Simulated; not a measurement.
# HfSeS (1T monolayer (Janus)): converging the G0W0 gap

Aim: see how the G0W0 gap of HfSeS (1T monolayer (Janus)) on PBE moves with empty bands and screening cutoff, and what each rung costs.

Method: G0W0 on PBE, plane waves, PAW; PAW set soft_1.

Most raw output is cut from this account.

## Step 1: The starting structure

The cell holds 3 atoms: 1 Hf, 1 S and 1 Se. Cell: a = 3.718 Å, b = 3.718 Å, c = 29.200 Å, α = 90.0°, β = 90.0°, γ = 120.0°. Vacuum lies along c.

The structure was relaxed with PBE. The runs that relaxed it are not among those shown. Spin-orbit coupling is left out unless a step names it. The Coulomb interaction is cut off across the vacuum.

## Step 2: 111 empty bands, screening to 27 eV

G0W0 replaces the xc potential by the self-energy, built once from these orbitals. Only a window of levels is corrected, while the sums run over the empty bands that the input names. This step takes PAW set soft_1 files.

input.yaml reads:

```yaml
crystal:
  lattice:
    - [3.7179336026, 0.0, 0.0]
    - [-1.8589668013, 3.2198249494, 0.0]
    - [0.0, 0.0, 29.2]
  atoms:
    - { symbol: Hf, position: [0.0, 0.0, 0.5040334804] }
    - { symbol: S, position: [0.3333333333, 0.6666666667, 0.5515380749] }
    - { symbol: Se, position: [0.6666666667, 0.3333333333, 0.4484619251] }
  periodic: [true, true, false]
kpoints:
  mp_grid: { grid: [6, 6, 1] }
hamiltonian:
  xc: pbe
  pseudopotentials: { kind: paw, paw: { folder: soft_1 } }
scf:
  occupations: { method: fixed }
gw:
  n_empty_bands: 111
  ecut_chi: 27.0
  qp_bands: [v2, c2]
  qp_kpoints: band_edges
  screening: { model: contour_deformation }
```

Started as:

```sh
$ dft run input.yaml --threads 4 --pin off --max-ram 17510MiB --backend cpu --events-out ev --progress --plain --runs-dir out
```

It took 28 s on 4 threads of Arm Neoverse V2, shared host; peak memory 1.2 GiB; 1.8 min of CPU time.

Numbers from this step:

- bands summed: 135
- plane waves in the screening matrix: 127
- q-points in the mesh: 36
- G0W0 gap on the mesh: 1.762 eV
- k of the valence top: 0, 0, 0
- k of the conduction bottom: 0, -0.5, 0
- starting gap on the mesh: 0.8536 eV
- Z at the valence top: 0.7326
- Z at the conduction bottom: 0.7310
- least direct G0W0 gap on the computed points: 2.663 eV

The gap on the mesh goes from 0.85 eV to 1.76 eV, a correction of +0.91 eV. Between the two edge states, bare exchange in place of the xc potential would open the gap by 6.27 eV, and correlation takes back 5.36 eV.

## Step 3: 314 empty bands, screening to 54 eV

Another rung: the empty bands reach about as high as the screening cutoff, so the two stay in balance.

Edit input.yaml of step 2 so:

```diff
@@ -18,4 +18,4 @@
 gw:
-  n_empty_bands: 111
-  ecut_chi: 27.0
+  n_empty_bands: 314
+  ecut_chi: 54.0
   qp_bands: [v2, c2]
```

The job ended after 2.3 min (4 threads; peak memory 3.1 GiB).

This step gave:

| Property | Result |
| --- | --- |
| bands summed | 338 |
| plane waves in the screening matrix | 299 |
| q-points in the mesh | 36 |
| G0W0 gap on the mesh | 1.794 eV |
| k of the valence top | 0, 0, 0 |
| k of the conduction bottom | 0, -0.5, 0 |
| starting gap on the mesh | 0.8536 eV |
| Z at the valence top | 0.7231 |
| Z at the conduction bottom | 0.7232 |
| least direct G0W0 gap on the computed points | 2.666 eV |

Against the run with 6×6×1 mesh, 111 empty bands, screening to 27 eV, PAW set soft_1 files, the gap moves by +0.03 eV.

## Step 4: 677 empty bands, screening to 90 eV

Edit input.yaml of step 3 so:

```diff
@@ -17,5 +17,6 @@
   occupations: { method: fixed }
+  convergence: { dr2_threshold: 1.0e-10 }
 gw:
-  n_empty_bands: 314
-  ecut_chi: 54.0
+  n_empty_bands: 677
+  ecut_chi: 90.0
   qp_bands: [v2, c2]
```

Elapsed: 12 min, on 4 threads; peak memory 8.4 GiB; 48 min of CPU time.

This step gave:

* bands summed: 701
* plane waves in the screening matrix: 651
* G0W0 gap on the mesh: 1.892 eV
* k of the valence top: 0, 0, 0
* k of the conduction bottom: 0, -0.5, 0
* starting gap on the mesh: 0.8536 eV
* least direct G0W0 gap on the computed points: 2.755 eV

Against the run with 6×6×1 mesh, 314 empty bands, screening to 54 eV, PAW set soft_1 files, the gap moves by +0.10 eV.

## Step 5: Changing the k mesh: 3×3×1 mesh, 314 empty bands, screening to 54 eV, PAW set soft_1 files

Only the mesh changes. It samples the long-range screening, which converges on its own terms. Bands and cutoff differ from the step before, so it is read against an earlier run that matches them.

Edit input.yaml of step 4 so:

```diff
@@ -11,3 +11,3 @@
 kpoints:
-  mp_grid: { grid: [6, 6, 1] }
+  mp_grid: { grid: [3, 3, 1] }
 hamiltonian:
@@ -17,6 +17,5 @@
   occupations: { method: fixed }
-  convergence: { dr2_threshold: 1.0e-10 }
 gw:
-  n_empty_bands: 677
-  ecut_chi: 90.0
+  n_empty_bands: 314
+  ecut_chi: 54.0
   qp_bands: [v2, c2]
```

The job ended after 36 s (4 threads; peak memory 2.2 GiB; 2.2 min of CPU time).

Numbers from this step:

| Property | Result |
| --- | --- |
| bands summed | 338 |
| plane waves in the screening matrix | 299 |
| G0W0 gap on the mesh | 1.545 eV |
| k of the valence top | 0, 0, 0 |
| k of the conduction bottom | 0, 0.3333, 0 |
| starting gap on the mesh | 0.9372 eV |
| least direct G0W0 gap on the computed points | 2.265 eV |

Against the run with 6×6×1 mesh, 314 empty bands, screening to 54 eV, PAW set soft_1 files, the gap moves by −0.25 eV, while the start moved by +0.08 eV. A band edge is found at another k point on this mesh.

## Step 6: Changing the k mesh: 9×9×1 mesh, 314 empty bands, screening to 54 eV, PAW set soft_1 files

Edit input.yaml of step 5 so:

```diff
@@ -11,3 +11,3 @@
 kpoints:
-  mp_grid: { grid: [3, 3, 1] }
+  mp_grid: { grid: [9, 9, 1] }
 hamiltonian:
```

The job ended after 8.4 min (4 threads; peak memory 2.9 GiB; 32 min of CPU time).

This step gave:

```yaml
bands_summed: 338
plane_waves_in_the_screening_matrix: 299
g0w0_gap_on_the_mesh: 1.896 eV
k_of_the_valence_top: 0, 0, 0
k_of_the_conduction_bottom: 0, 0.4444, 0
starting_gap_on_the_mesh: 0.8810 eV
least_direct_g0w0_gap_on_the_computed_points: 2.745 eV
```

Against the run with 3×3×1 mesh, 314 empty bands, screening to 54 eV, PAW set soft_1 files, the gap moves by +0.35 eV, while the start moved by −0.06 eV. A band edge is found at another k point on this mesh.

## Step 7: Convergence and cost

Times are wall times on 4 threads of Arm Neoverse V2, shared host, good to a factor of about two.

```csv
mesh,files,frequency,bands summed,cutoff (eV),start (eV),G0W0 (eV),time,host memory (GiB)
6×6×1,PAW set soft_1,contour deformation,135,27,0.854,1.762,28 s,1.2
6×6×1,PAW set soft_1,contour deformation,338,54,0.854,1.794,2.3 min,3.1
6×6×1,PAW set soft_1,contour deformation,701,90,0.854,1.892,12 min,8.4
3×3×1,PAW set soft_1,contour deformation,338,54,0.937,1.545,36 s,2.2
9×9×1,PAW set soft_1,contour deformation,338,54,0.881,1.896,8.4 min,2.9
```

How the two edges are built up, in eV (the quasiparticle level is the starting level plus Σx plus Σc less Vxc):

```csv
run,edge,start,Σx,Σc,Vxc,Z,QP
135 bands,valence top,-5.81,-18.03,1.97,-16.06,0.73,-5.82
135 bands,conduction bottom,-4.96,-10.18,-3.39,-14.47,0.73,-4.06
338 bands,valence top,-5.81,-18.03,1.66,-16.06,0.72,-6.13
338 bands,conduction bottom,-4.96,-10.18,-3.66,-14.47,0.72,-4.33
701 bands,valence top,-5.81,-18.03,1.41,-16.06,0.72,-6.38
701 bands,conduction bottom,-4.96,-10.18,-3.82,-14.47,0.72,-4.49
```

## Step 8: Outcome

* 135 bands, 27 eV: 1.762 eV
* 338 bands, 54 eV: 1.794 eV
* 701 bands, 90 eV: 1.892 eV
* estimated limit in bands and cutoff: 1.98 eV
* mesh and start: 6×6×1, PBE

A line in one over the bands through the two highest rungs gives 1.98 eV, +0.09 eV from the top rung; the pair below gives 1.82 eV, so the estimate is still climbing. The rungs stand 0.22 eV (135 bands), 0.19 eV (338 bands) and 0.09 eV (701 bands) from it. From 135 to 701 bands the gap moves by +0.13 eV while the time grows 27-fold. Σc changes by −0.56 eV at the valence top and −0.43 eV at the conduction bottom, so the levels themselves move more than the gap between them. On the 3×3×1 mesh in place of 6×6×1 the gap differs by −0.25 eV, of which +0.08 eV is already in the start. On the 9×9×1 mesh in place of 6×6×1 the gap differs by +0.10 eV, of which +0.03 eV is already in the start. The mesh in the plane is coarse for a sheet; gap and any exciton binding can still move on denser ones. The many-body steps are scalar-relativistic: spin-orbit coupling is not in them.

[Paths, hosts, dates, memory and timing lines, banners, echoed tables and standing remarks are left out of the program output.]

[Logs are printed without paths, hosts, clocks, repeated set-up lines and the standing remarks that a program may print on its own settings, such as how far it seeks lower states.]

[Runs of the session that timed out or met a known fault of the program may be left out.]

[Cells called generated may have been cut or substituted from an entry of the Crystallography Open Database or the Materials Project.]

[Hosts, paths, dates, database ids (printed as entryN), source tags and the programs' standing remarks are cut or masked in the printed files.]
